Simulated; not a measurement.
## Rb3Sb (model cell, started as anti-ReO3 type), mode at q = (-0.5, -0.5, -0.5) of 12.0i cm⁻¹, pattern of space group no. 74: energy from the parent against largest atomic shift, fitted and tested on a withheld row

System: Rb3Sb (model cell, started as anti-ReO3 type), mode at q = (-0.5, -0.5, -0.5) of 12.0i cm⁻¹, pattern of space group no. 74, 2 Sb and 6 Rb in the cell. Cell as run: a = 10.055, b = 10.055, c = 10.055 Å, angles 90.0, 60.0, 60.0°, 8 atoms. From the study “What Rb3Sb (model cell, started as anti-ReO3 type) distorts into”.

Method: DFT PBEsol, scalar-relativistic, plane waves, PAW; PAW set soft_1. Settings shared by all rows: cutoff 420 eV, 6×6×6 k-mesh, Methfessel-Paxton occupations, smearing width 0.2 eV. Each path keeps the symmetry of its pattern, so a lower phase may lie along a pattern not tried. Spin-orbit coupling is left out, which can matter for the heavy elements here. A phonon run warned that its eigensolver left some bands unconverged in a pass. The starting cell was built on a prototype and not taken from a measurement, so the phase need not exist.

Computed values, one withheld:

| largest atomic shift (Å) | energy from the parent (meV/atom) |
| --- | --- |
| 0 | 0.000 |
| 0.04 | -0.018 |
| 0.08 | -0.070 |
| 0.14 | -0.211 |
| 0.22 | -0.498 |
| 0.32 | -0.962 |
| 0.45 | ? |
| 0.6 | -1.901 |

What energy from the parent should the row at largest atomic shift = 0.45 Å hold? Fit a suitable law to the other rows.

**Law.** Measured from the parent, where it is zero, the energy is expanded in even powers of the amplitude, as for a mode whose two signs are alike. In symbols, E = c2 u² + c4 u⁴ + c6 u⁶, with energy from the parent in meV/atom.

**Fit.** Least squares on 6 rows gives c2 = -11.0961, c4 = 16.7975 and c6 = -1.78695.

| largest atomic shift (Å) | computed | fit | computed − fit |
| --- | --- | --- | --- |
| 0.04 | -0.018 | -0.0177 | -0.0003 |
| 0.08 | -0.070 | -0.0703 | 0.0003 |
| 0.14 | -0.211 | -0.2110 | 0.0000 |
| 0.22 | -0.498 | -0.4979 | -0.0001 |
| 0.32 | -0.962 | -0.9620 | 0.0000 |
| 0.6 | -1.901 | -1.9010 | 0.0000 |

The quadratic term is negative, so the parent is unstable along this mode; the fit's minimum lies at u = 0.591 Å, 1.9 meV/atom down.

**Prediction.** At largest atomic shift = 0.45 Å the law predicts -1.5730 meV/atom. The computed value is -1.572 meV/atom, 0.0010 above the prediction (0.1 % of it). The row lies between fitted rows, so this is an interpolation. The miss is 5.4 times the rms residual of the fit, 0.0002.

Measured cost of this study's runs, whether or not they are used above (PBEsol, Rb3Sb, cutoff 420 eV), all on 4 threads of Arm Neoverse V1, shared host:

| run | atoms | k-mesh | q-mesh | runs | wall time |
| --- | --- | --- | --- | --- | --- |
| SCF | 4 | 4×4×4 | – | 1 | 1.8 s |
| cell relaxation | 4 | 6×6×6 | – | 3 | 7.1 to 17 s each |
| DFPT phonons | 4 | 6×6×6 | – | 1 | 66 s |
| DFPT phonons | 4 | 6×6×6 | 2×2×2 | 1 | 5.2 min |
| SCF | 8 | 6×6×6 | – | 24 | 13 to 52 s each |
| cell relaxation | 8 | 6×6×6 | – | 4 | 37 s to 5 min each |
| DFPT phonons | 8 | 6×6×6 | – | 2 | 12 to 33 min each |

[Hosts, paths, dates, database ids (printed as entryN), source tags and the programs' standing remarks are cut or masked in the printed files.]
